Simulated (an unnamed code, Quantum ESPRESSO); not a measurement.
# Screening and band shifts of 1T-PdS2, 1 layer, part 3 of 5

Wanted: polarisability and gap of 1T-PdS2, 1 layer against a perpendicular field.

Quantum ESPRESSO 7.5; plane-wave DFT, LDA, GBRV ultrasoft pseudopotentials; geometry and cross-check by the unnamed code with PAW datasets.

So far. Step 3 (Ground state: no field): The run needed 13 iterations to bring the estimated error under 1e-09 Ry; the largest force on any atom, held or free, is 0.61 eV/Å. Step 4 (Electrostatic potential): The vacuum is flat to 0.1 meV/Å, so its level is well defined. Inside the slab the curve depends on the local part of the pseudopotentials; only the vacuum level has a meaning of its own.

### 5. Bands along a path: no field

The density is frozen and the levels are solved along a path.

The input, f0.bands.in:

```
&control
  prefix = 'f0.bands'
  outdir = './out'
  pseudo_dir = './pseudo'
  calculation = 'bands'
  tefield = .true.
  dipfield = .true.
/
&system
  ibrav = 0
  nat = 3
  ntyp = 2
  ecutwfc = 40
  ecutrho = 200
  occupations = 'smearing'
  smearing = 'fd'
  degauss = 0.004
  edir = 3
  emaxpos = 0.97
  eopreg = 0.04
  eamp = 0.0
  nbnd = 20
/
&electrons
  conv_thr = 1e-07
  mixing_beta = 0.4
  electron_maxstep = 120
  mixing_mode = 'local-TF'
/
ATOMIC_SPECIES
  S   32.0600  s_lda_v1.4.uspp.F.UPF
  Pd  106.4200  pd_lda_v1.4.uspp.F.UPF
CELL_PARAMETERS angstrom
  3.55228067598833 0.00000000000000 0.00000000000000
  -1.77614033799416 3.07636530677845 0.00000000000000
  0.00000000000000 0.00000000000000 19.17826322250000
ATOMIC_POSITIONS crystal
  S   0.666666666667 0.333333333333 0.435302517224
  Pd  -0.000000000000 0.000000000000 0.499999963306
  S   0.333333333333 0.666666666667 0.564697519470
K_POINTS crystal_b
4
  0.0000000000 0.0000000000 0.0000000000 14
  0.5000000000 0.0000000000 0.0000000000 14
  0.3333333333 0.3333333333 0.0000000000 14
  0.0000000000 0.0000000000 0.0000000000 1
```

Launch:

```sh
cp -r out/f0.save out/f0.bands.save
cp out/f0.xml out/f0.bands.xml
OMP_NUM_THREADS=1 mpirun -n 4 pw.x -nk 4 -in f0.bands.in > f0.bands.out
```

The program printed:

```text
[banner, memory and clock lines left out]
Program PWSCF v.7.5 starts

          URL

     Presently no symmetry can be used with electric field

     Atomic positions and unit cell read from directory:
     ./out/f0.bands.save/

     G-vector sticks info

     bravais-lattice index     =            0
     lattice parameter (alat)  =       6.7128  a.u.
     unit-cell volume          =    1414.3310 (a.u.)^3
     number of atoms/cell      =            3
     number of atomic types    =            2
     number of electrons       =        28.00
     number of Kohn-Sham states=           20
     kinetic-energy cutoff     =      40.0000  Ry
     charge density cutoff     =     200.0000  Ry
     Exchange-correlation=  SLA  PZ   NOGX NOGC
                           (   1   1   0   0   0   0   0)

     celldm(1)=   6.712838  celldm(2)=   0.000000  celldm(3)=   0.000000
     celldm(4)=   0.000000  celldm(5)=   0.000000  celldm(6)=   0.000000

     crystal axes: (cart. coord. in units of alat)
               a(1) = (   1.000000   0.000000   0.000000 )
               a(2) = (  -0.500000   0.866025   0.000000 )
               a(3) = (   0.000000   0.000000   5.398859 )

     reciprocal axes: (cart. coord. in units 2 pi/alat)
               b(1) = (  1.000000  0.577350 -0.000000 )
               b(2) = (  0.000000  1.154701  0.000000 )
               b(3) = (  0.000000 -0.000000  0.185224 )

     PseudoPot. # 1 for S  read from file:
     ./pseudo/s_lda_v1.4.uspp.F.UPF
     Pseudo is Ultrasoft + core correction, Zval =  6.0
     Generated by new atomic code, or converted to UPF format
     Using radial grid of  907 points,  6 beta functions with:
                l(1) =   0
                l(2) =   0
                l(3) =   1
                l(4) =   1
                l(5) =   2
                l(6) =   2
     Q(r) pseudized with  8 coefficients,  rinner =    1.300   1.300   1.300
                                                       1.300   1.300

     PseudoPot. # 2 for Pd read from file:
     ./pseudo/pd_lda_v1.4.uspp.F.UPF
     Pseudo is Ultrasoft + core correction, Zval = 16.0
     Generated by new atomic code, or converted to UPF format
     Using radial grid of  887 points,  6 beta functions with:
                l(1) =   0
                l(2) =   0
                l(3) =   1
                l(4) =   1
                l(5) =   2
                l(6) =   2
     Q(r) pseudized with  8 coefficients,  rinner =    1.130   1.130   1.130
                                                       1.130   1.130

     atomic species   valence    mass     pseudopotential
     S                 6.00    32.06000     S ( 1.00)
     Pd               16.00   106.42000     Pd( 1.00)

     No symmetry found

   Cartesian axes

     site n.     atom                  positions (alat units)
         1        S      tau(   1) = (   0.5000000   0.2886751   2.3501370  )
         2        Pd     tau(   2) = (   0.0000000   0.0000000   2.6994294  )
         3        S      tau(   3) = (  -0.0000000   0.5773503   3.0487224  )

     number of k points=    43  Fermi-Dirac smearing, width (Ry)=  0.0040
                       cart. coord. in units 2pi/alat
        k(    1) = (   0.0000000   0.0000000   0.0000000), wk =   0.0465116
        k(    2) = (   0.0357143   0.0206197   0.0000000), wk =   0.0465116
        k(    3) = (   0.0714286   0.0412393   0.0000000), wk =   0.0465116
        k(    4) = (   0.1071429   0.0618590   0.0000000), wk =   0.0465116
        k(    5) = (   0.1428571   0.0824786   0.0000000), wk =   0.0465116
        k(    6) = (   0.1785714   0.1030983   0.0000000), wk =   0.0465116
        k(    7) = (   0.2142857   0.1237179   0.0000000), wk =   0.0465116
        k(    8) = (   0.2500000   0.1443376   0.0000000), wk =   0.0465116
        k(    9) = (   0.2857143   0.1649572   0.0000000), wk =   0.0465116
        k(   10) = (   0.3214286   0.1855769   0.0000000), wk =   0.0465116
        k(   11) = (   0.3571429   0.2061965   0.0000000), wk =   0.0465116
        k(   12) = (   0.3928571   0.2268162   0.0000000), wk =   0.0465116
        k(   13) = (   0.4285714   0.2474358   0.0000000), wk =   0.0465116
        k(   14) = (   0.4642857   0.2680555   0.0000000), wk =   0.0465116
        k(   15) = (   0.5000000   0.2886751   0.0000000), wk =   0.0465116
        k(   16) = (   0.4880952   0.3092948   0.0000000), wk =   0.0465116
        k(   17) = (   0.4761905   0.3299144   0.0000000), wk =   0.0465116
        k(   18) = (   0.4642857   0.3505341   0.0000000), wk =   0.0465116
        k(   19) = (   0.4523810   0.3711537   0.0000000), wk =   0.0465116
        k(   20) = (   0.4404762   0.3917734   0.0000000), wk =   0.0465116
        k(   21) = (   0.4285714   0.4123930   0.0000000), wk =   0.0465116
        k(   22) = (   0.4166667   0.4330127   0.0000000), wk =   0.0465116
        k(   23) = (   0.4047619   0.4536324   0.0000000), wk =   0.0465116
        k(   24) = (   0.3928571   0.4742520   0.0000000), wk =   0.0465116
        k(   25) = (   0.3809524   0.4948717   0.0000000), wk =   0.0465116
        k(   26) = (   0.3690476   0.5154913   0.0000000), wk =   0.0465116
        k(   27) = (   0.3571429   0.5361110   0.0000000), wk =   0.0465116
        k(   28) = (   0.3452381   0.5567306   0.0000000), wk =   0.0465116
        k(   29) = (   0.3333333   0.5773503   0.0000000), wk =   0.0465116
        k(   30) = (   0.3095238   0.5361110   0.0000000), wk =   0.0465116
        k(   31) = (   0.2857143   0.4948717   0.0000000), wk =   0.0465116
        k(   32) = (   0.2619048   0.4536324   0.0000000), wk =   0.0465116
        k(   33) = (   0.2380952   0.4123930   0.0000000), wk =   0.0465116
        k(   34) = (   0.2142857   0.3711537   0.0000000), wk =   0.0465116
        k(   35) = (   0.1904762   0.3299144   0.0000000), wk =   0.0465116
        k(   36) = (   0.1666667   0.2886751   0.0000000), wk =   0.0465116
        k(   37) = (   0.1428571   0.2474358   0.0000000), wk =   0.0465116
        k(   38) = (   0.1190476   0.2061965   0.0000000), wk =   0.0465116
        k(   39) = (   0.0952381   0.1649572   0.0000000), wk =   0.0465116
        k(   40) = (   0.0714286   0.1237179   0.0000000), wk =   0.0465116
        k(   41) = (   0.0476190   0.0824786   0.0000000), wk =   0.0465116
        k(   42) = (   0.0238095   0.0412393   0.0000000), wk =   0.0465116
        k(   43) = (   0.0000000   0.0000000   0.0000000), wk =   0.0465116

     Dense  grid:    67327 G-vectors     FFT dimensions: (  32,  32, 180)

     Smooth grid:    48475 G-vectors     FFT dimensions: (  27,  27, 150)

     The potential is recalculated from file :
     ./out/f0.bands.save/charge-density

[...]
-53.2562 -53.2441 -53.1518 -14.7845 -14.3065  -7.9622  -7.2835  -6.8217
    -6.1828  -5.3753  -4.5120  -4.5077  -3.8274  -3.4236  -0.7616  -0.2812
     3.4838   4.6656   5.4360   5.6762

          k = 0.4286 0.2474 0.0000 (  6066 PWs)   bands (ev):

   -53.2573 -53.2444 -53.1517 -14.6631 -14.3295  -8.1106  -7.2748  -6.6752
    -6.1305  -5.2291  -4.7659  -4.4364  -4.0455  -3.6066  -0.6329  -0.2587
     3.4610   4.4680   5.6122   5.9410

          k = 0.4643 0.2681 0.0000 (  6056 PWs)   bands (ev):

   -53.2580 -53.2445 -53.1516 -14.5758 -14.3533  -8.2115  -7.2712  -6.5145
    -6.1523  -5.0947  -4.9321  -4.3427  -4.2228  -3.7686  -0.5511  -0.2439
     3.4649   4.3260   5.7546   6.0780

          k = 0.5000 0.2887 0.0000 (  6058 PWs)   bands (ev):

   -53.2582 -53.2446 -53.1516 -14.5411 -14.3660  -8.2469  -7.2702  -6.4203
    -6.1982  -5.0331  -4.9886  -4.2987  -4.2893  -3.8452  -0.5231  -0.2388
     3.4709   4.2736   5.8233   6.0863

          k = 0.4881 0.3093 0.0000 (  6066 PWs)   bands (ev):

   -53.2581 -53.2447 -53.1516 -14.5389 -14.3660  -8.2410  -7.2739  -6.4185
    -6.1941  -5.0304  -4.9959  -4.4566  -4.1421  -3.8411  -0.5253  -0.2600
     3.4907   4.3041   5.8346   6.0912

          k = 0.4762 0.3299 0.0000 (  6062 PWs)   bands (ev):

   -53.2581 -53.2448 -53.1516 -14.5326 -14.3659  -8.2231  -7.2844  -6.4132
    -6.1822  -5.0220  -5.0218  -4.6210  -4.0052  -3.8294  -0.5321  -0.3210
     3.5496   4.3926   5.8689   6.1056

          k = 0.4643 0.3505 0.0000 (  6056 PWs)   bands (ev):

   -53.2579 -53.2451 -53.1516 -14.5223 -14.3657  -8.1936  -7.3004  -6.4048
    -6.1640  -5.0823  -5.0075  -4.7674  -3.8850  -3.8114  -0.5441  -0.4142
     3.6453   4.5306   5.9271   6.1295

          k = 0.4524 0.3712 0.0000 (  6050 PWs)   bands (ev):

   -53.2577 -53.2456 -53.1515 -14.5083 -14.3653  -8.1525  -7.3204  -6.3942
    -6.1417  -5.2010  -4.9863  -4.8676  -3.7890  -3.7824  -0.5621  -0.5295
     3.7742   4.7063   6.0106   6.1619

          k = 0.4405 0.3918 0.0000 (  6032 PWs)   bands (ev):

   -53.2574 -53.2461 -53.1515 -14.4913 -14.3649  -8.1003  -7.3424  -6.3827
    -6.1176  -5.3687  -4.9579  -4.9257  -3.7650  -3.6973  -0.6555  -0.5865
     3.9312   4.9061   6.1210   6.2004

          k = 0.4286 0.4124 0.0000 (  6046 PWs)   bands (ev):

   -53.2571 -53.2467 -53.1515 -14.4718 -14.3643  -8.0377  -7.3646  -6.3734
    -6.0936  -5.5546  -4.9661  -4.9226  -3.7422  -3.6294  -0.7815  -0.6181
     4.1092   5.1169   6.2370   6.2591

          k = 0.4167 0.4330 0.0000 (  6050 PWs)   bands (ev):

   -53.2567 -53.2474 -53.1514 -14.4506 -14.3635  -7.9652  -7.3855  -6.3726
    -6.0711  -5.7366  -5.0008  -4.8812  -3.7234  -3.5780  -0.8977  -0.6567
     4.2996   5.3275   6.2469   6.4232

          k = 0.4048 0.4536 0.0000 (  6054 PWs)   bands (ev):

   -53.2562 -53.2482 -53.1514 -14.4287 -14.3626  -7.8840  -7.4039  -6.3938
    -6.0511  -5.8933  -5.0341  -4.8355  -3.7105  -3.5423  -0.9958  -0.7020
     4.4915   5.5307   6.2082   6.5436

          k = 0.3929 0.4743 0.0000 (  6050 PWs)   bands (ev):

   -53.2558 -53.2489 -53.1514 -14.4072 -14.3613  -7.7955  -7.4189  -6.4582
    -6.0341  -5.9986  -5.0667  -4.7886  -3.7038  -3.5217  -1.0698  -0.7533
     4.6721   5.7234   6.1533   6.6196

          k = 0.3810 0.4949 0.0000 (  6054 PWs)   bands (ev):

   -53.2552 -53.2498 -53.1514 -14.3873 -14.3598  -7.7022  -7.4300  -6.5708
    -6.0436  -6.0205  -5.0982  -4.7445  -3.7012  -3.5156  -1.1161  -0.8091
     4.8271   5.9052   6.1168   6.7216

          k = 0.3690 0.5155 0.0000 (  6065 PWs)   bands (ev):

   -53.2547 -53.2506 -53.1513 -14.3702 -14.3579  -7.6078  -7.4368  -6.7053
    -6.0500  -6.0106  -5.1273  -4.7075  -3.6977  -3.5233  -1.1340  -0.8681
     4.9443   6.0751   6.1145   6.8338

          k = 0.3571 0.5361 0.0000 (  6057 PWs)   bands (ev):

   -53.2541 -53.2514 -53.1513 -14.3574 -14.3557  -7.5198  -7.4392  -6.8332
    -6.0398  -6.0051  -5.1518  -4.6815  -3.6869  -3.5442  -1.1255  -0.9285
     5.0183   6.1508   6.2262   6.9403

          k = 0.3452 0.5567 0.0000 (  6053 PWs)   bands (ev):

   -53.2535 -53.2521 -53.1513 -14.3530 -14.3501  -7.4532  -7.4375  -6.9291
    -6.0248  -6.0050  -5.1690  -4.6680  -3.6626  -3.5774  -1.0943  -0.9882
     5.0543   6.2202   6.3300   6.9251

          k = 0.3333 0.5774 0.0000 (  6039 PWs)   bands (ev):

   -53.2528 -53.2528 -53.1513 -14.3498 -14.3497  -7.4320  -7.4320  -6.9651
    -6.0117  -6.0117  -5.1755  -4.6647  -3.6218  -3.6217  -1.0456  -1.0456
     5.0637   6.3120   6.3120   6.8542

          k = 0.3095 0.5361 0.0000 (  6045 PWs)   bands (ev):

   -53.2540 -53.2515 -53.1513 -14.3743 -14.3416  -7.5163  -7.4129  -6.8656
    -6.0506  -6.0061  -5.1440  -4.6625  -3.7361  -3.4938  -1.1467  -0.9183
     5.0437   5.9550   6.5240   6.9577

          k = 0.2857 0.4949 0.0000 (  6049 PWs)   bands (ev):

   -53.2547 -53.2501 -53.1514 -14.4380 -14.3310  -7.6114  -7.3903  -6.7104
    -6.1239  -6.0328  -5.0460  -4.6184  -3.8635  -3.3265  -1.2215  -0.7885
     5.0079   5.5520   6.6792   6.8669

          k = 0.2619 0.4536 0.0000 (  6057 PWs)   bands (ev):

   -53.2549 -53.2487 -53.1515 -14.5425 -14.3179  -7.6449  -7.3769  -6.6035
    -6.2114  -6.0739  -4.9043  -4.5015  -3.9606  -3.1466  -1.2640  -0.6959
     4.9693   5.2135   6.4379   6.8359

          k = 0.2381 0.4124 0.0000 (  6037 PWs)   bands (ev):

   -53.2545 -53.2473 -53.1517 -14.6841 -14.3026  -7.6151  -7.3876  -6.5762
    -6.2779  -6.1094  -4.7770  -4.3109  -3.9603  -2.9738  -1.2701  -0.6696
     4.9257   4.9562   6.0320   6.7089

          k = 0.2143 0.3712 0.0000 (  6027 PWs)   bands (ev):

   -53.2536 -53.2460 -53.1519 -14.8541 -14.2856  -7.5452  -7.4302  -6.6120
    -6.2953  -6.1403  -4.7084  -4.0588  -3.8204  -2.8222  -1.2355  -0.7210
     4.7672   4.8626   5.6438   6.2819

          k = 0.1905 0.3299 0.0000 (  6039 PWs)   bands (ev):

   -53.2523 -53.2448 -53.1522 -15.0413 -14.2676  -7.4976  -7.4749  -6.6806
    -6.2577  -6.1590  -4.6635  -3.7619  -3.5925  -2.7030  -1.1547  -0.8377
     4.6115   4.7329   5.3644   5.8671

          k = 0.1667 0.2887 0.0000 (  6059 PWs)   bands (ev):

   -53.2505 -53.2437 -53.1525 -15.2342 -14.2496  -7.5725  -7.4434  -6.7774
    -6.1766  -6.1260  -4.5939  -3.4416  -3.3513  -2.6259  -1.0244  -0.9835
     4.4515   4.4944   5.2343   5.5143

          k = 0.1429 0.2474 0.0000 (  6039 PWs)   bands (ev):

   -53.2485 -53.2427 -53.1528 -15.4218 -14.2325  -7.6392  -7.4623  -6.9057
    -6.0680  -6.0232  -4.4789  -3.1401  -3.1298  -2.6017  -1.0997  -0.8488
     4.2042   4.2708   5.0492   5.3857

          k = 0.1190 0.2062 0.0000 (  6027 PWs)   bands (ev):

   -53.2464 -53.2419 -53.1531 -15.5948 -14.2171  -7.6889  -7.5143  -7.0497
    -5.9460  -5.8853  -4.3126  -2.9733  -2.8716  -2.6408  -1.1116  -0.6452
     3.9176   4.0784   4.7661   5.2628

          k = 0.0952 0.1650 0.0000 (  6023 PWs)   bands (ev):

   -53.2443 -53.2412 -53.1534 -15.7458 -14.2042  -7.7193  -7.5782  -7.1883
    -5.8231  -5.7554  -4.1034  -2.8464  -2.7522  -2.6939  -0.9685  -0.4407
     3.6535   3.8925   4.5035   4.8505

          k = 0.0714 0.1237 0.0000 (  6035 PWs)   bands (ev):

   -53.2426 -53.2407 -53.1536 -15.8689 -14.1941  -7.7331  -7.6396  -7.3065
    -5.7108  -5.6554  -3.8787  -2.8812  -2.7468  -2.6180  -0.6977  -0.2632
     3.4191   3.7268   4.2821   4.4482

          k = 0.0476 0.0825 0.0000 (  6051 PWs)   bands (ev):

   -53.2412 -53.2403 -53.1538 -15.9598 -14.1869  -7.7358  -7.6893  -7.3952
    -5.6201  -5.5890  -3.6800  -3.0093  -2.6650  -2.5882  -0.3852  -0.1325
     3.2256   3.5861   4.0955   4.1131

          k = 0.0238 0.0412 0.0000 (  6043 PWs)   bands (ev):

   -53.2403 -53.2400 -53.1540 -16.0155 -14.1826  -7.7339  -7.7215  -7.4496
    -5.5608  -5.5520  -3.5467  -3.0992  -2.6038  -2.5807  -0.1311  -0.0559
     3.0935   3.4714   3.8563   4.0072

          k = 0.0000 0.0000 0.0000 (  6037 PWs)   bands (ev):

   -53.2400 -53.2400 -53.1540 -16.0343 -14.1812  -7.7326  -7.7326  -7.4679
    -5.5401  -5.5401  -3.5006  -3.1313  -2.5798  -2.5798  -0.0313  -0.0313
     3.0459   3.4188   3.7766   3.9712

     XML data file, pseudopotentials, collected wavefunctions

[key lines of the parts left out:]
Dipole field          0.0000 Ry au,
```

Hardware: 4 MPI ranks of Arm Neoverse V2, shared host.

Numbers from this step:

| Property | Result |
| --- | --- |
| conduction bottom, on the run's zero | -1.396 eV |

Band numbers count within the set of bands kept for display. The electronic bands at the labelled points (eV, zero at the highest filled level of the SCF mesh; v1 is the highest filled band, c1 the lowest empty one):

```tsv
point	v4	v3	v2	v1	c1	c2	c3	c4
Γ	-0.92	-0.55	0.00	0.00	2.55	2.55	5.63	6.00
halfway	-1.86	-0.66	-0.39	-0.19	1.18	2.22	6.48	6.92
M	-2.41	-1.72	-1.71	-1.27	2.06	2.34	6.05	6.85
halfway	-2.42	-2.30	-1.14	-1.00	1.68	1.92	6.88	7.91
K	-2.60	-2.08	-1.04	-1.04	1.53	1.53	7.64	8.89
halfway	-2.01	-0.86	-0.77	-0.05	1.56	1.60	7.03	7.07
Γ	-0.92	-0.55	0.00	0.00	2.55	2.55	5.63	6.00
```

Along this path the valence top lies at Γ and the conduction bottom between Γ and M.

### 6. Ground state: field 0.1 V/Å

eamp is the field in Hartree atomic units (1 a.u. = 51.42 V/Å). With dipfield on, it is the field in the vacuum beside an isolated sheet. The run starts from the density of the one before.

The input, f1.in:

```
&control
  prefix = 'f1'
  outdir = './out'
  pseudo_dir = './pseudo'
  calculation = 'scf'
  tprnfor = .true.
  tefield = .true.
  dipfield = .true.
/
&system
  ibrav = 0
  nat = 3
  ntyp = 2
  ecutwfc = 40
  ecutrho = 200
  occupations = 'smearing'
  smearing = 'fd'
  degauss = 0.004
  edir = 3
  emaxpos = 0.97
  eopreg = 0.04
  eamp = 0.00194469
/
&electrons
  conv_thr = 1e-09
  mixing_beta = 0.4
  electron_maxstep = 120
  mixing_mode = 'plain'
  startingpot = 'file'
/
ATOMIC_SPECIES
  S   32.0600  s_lda_v1.4.uspp.F.UPF
  Pd  106.4200  pd_lda_v1.4.uspp.F.UPF
CELL_PARAMETERS angstrom
  3.55228067598833 0.00000000000000 0.00000000000000
  -1.77614033799416 3.07636530677845 0.00000000000000
  0.00000000000000 0.00000000000000 19.17826322250000
ATOMIC_POSITIONS crystal
  S   0.666666666667 0.333333333333 0.435302517224
  Pd  -0.000000000000 0.000000000000 0.499999963306
  S   0.333333333333 0.666666666667 0.564697519470
K_POINTS automatic
  12 12 1 0 0 0
```

Launch:

```sh
cp -r out/f0.save out/f1.save
OMP_NUM_THREADS=1 mpirun -n 4 pw.x -nk 4 -in f1.in > f1.out
```

The program printed:

```text
[banner, memory and clock lines left out]
Program PWSCF v.7.5 starts
[...]
number of electrons       =        28.00
     number of Kohn-Sham states=           18
     kinetic-energy cutoff     =      40.0000  Ry
     charge density cutoff     =     200.0000  Ry
[...]
number of k points=    74  Fermi-Dirac smearing, width (Ry)=  0.0040
[...]
Dense  grid:    67327 G-vectors     FFT dimensions: (  32,  32, 180)
[...]
The initial density is read from file :
[...]
negative rho (up, down):  8.237E-02 0.000E+00
[...]
Starting wfcs are   20 randomized atomic wfcs
[...]
negative rho (up, down):  8.237E-02 0.000E+00
[...]
estimated scf accuracy    <       0.01395967 Ry
[...]
negative rho (up, down):  8.237E-02 0.000E+00
[...]
estimated scf accuracy    <       0.28477339 Ry
[...]
negative rho (up, down):  8.237E-02 0.000E+00
[...]
estimated scf accuracy    <       0.00021011 Ry
[...]
negative rho (up, down):  8.237E-02 0.000E+00
[...]
estimated scf accuracy    <       0.00000634 Ry
[...]
negative rho (up, down):  8.237E-02 0.000E+00
[...]
estimated scf accuracy    <       0.00000074 Ry
[...]
negative rho (up, down):  8.237E-02 0.000E+00
[...]
estimated scf accuracy    <       0.00000023 Ry
[...]
negative rho (up, down):  8.237E-02 0.000E+00
[...]
estimated scf accuracy    <       0.00000003 Ry
[...]
negative rho (up, down):  8.237E-02 0.000E+00
[...]
estimated scf accuracy    <          7.2E-09 Ry
[...]
negative rho (up, down):  8.237E-02 0.000E+00
[...]
estimated scf accuracy    <          1.2E-09 Ry
[...]
negative rho (up, down):  8.237E-02 0.000E+00
[...]
Computed dipole along edir(3) :
        Dipole                0.0516 Ry au,          0.1311 Debye
        Dipole field          0.0005 Ry au,
        E field amplitude [Ha a.u.]:  1.9447E-03
        Potential amp.        0.1034 Ry
        Total length         34.7920 bohr
[...]
the Fermi energy is    -1.9502 ev
!    total energy              =    -247.01438965 Ry
     estimated scf accuracy    <          2.0E-10 Ry
     smearing contrib. (-TS)   =      -0.00000033 Ry
     internal energy E=F+TS    =    -247.01438932 Ry
[...]
one-electron contribution =   -1128.43572591 Ry
     hartree contribution      =     567.50356923 Ry
     xc contribution           =     -47.75058469 Ry
     ewald contribution        =     361.66852901 Ry
     electric field correction =      -0.00017696 Ry
     convergence has been achieved in  10 iterations
     negative rho (up, down):  8.237E-02 0.000E+00
[...]
Total force =     0.033292     Total SCF correction =     0.000032
[...]
```

Hardware: 4 MPI ranks.

Read from the output:

```
free energy                          : -3360.8020 eV
Fermi energy                         : -1.950 eV
dipole along the normal              : 0.02729 e·Å
valence top, on the run's zero       : -2.566 eV
conduction bottom, on the run's zero : -1.382 eV
```

The dipole goes from 0.0000 to 0.0273 e Å, 0.2729 e Å per V/Å.

### 7. Electrostatic potential

The input, f1.pot.in:

```
&inputpp
  prefix = 'f1'
  outdir = './out'
  filplot = 'f1.pot.dat'
  plot_num = 11
/
```

Launch:

```sh
OMP_NUM_THREADS=1 mpirun -n 4 pp.x -in f1.pot.in > f1.pot.out
```

This step gave:

```
slope of the potential above                                          : 0.1000 eV/Å
upper vacuum line continued to the top atoms, over the valence top    : 6.440 eV
slope of the potential below                                          : 0.09998 eV/Å
lower vacuum line continued to the bottom atoms, over the valence top : 6.643 eV
```

The slope in the vacuum is 0.100 eV/Å for an applied 0.10 V/Å, as it should be.

(Continued in part 4 of 5.)

[Logs are printed without paths, hosts, clocks, repeated set-up lines and the standing remarks that a program may print on its own settings, such as how far it seeks lower states.]

[Hosts, paths, dates, database ids (printed as entryN), source tags and the programs' standing remarks are cut or masked in the printed files.]

[Maps of the electrostatic potential energy from the unnamed code leave out the sawtooth potential of an applied field or a dipole correction, so their vacuum need not be flat; planar profiles and work functions include it.]
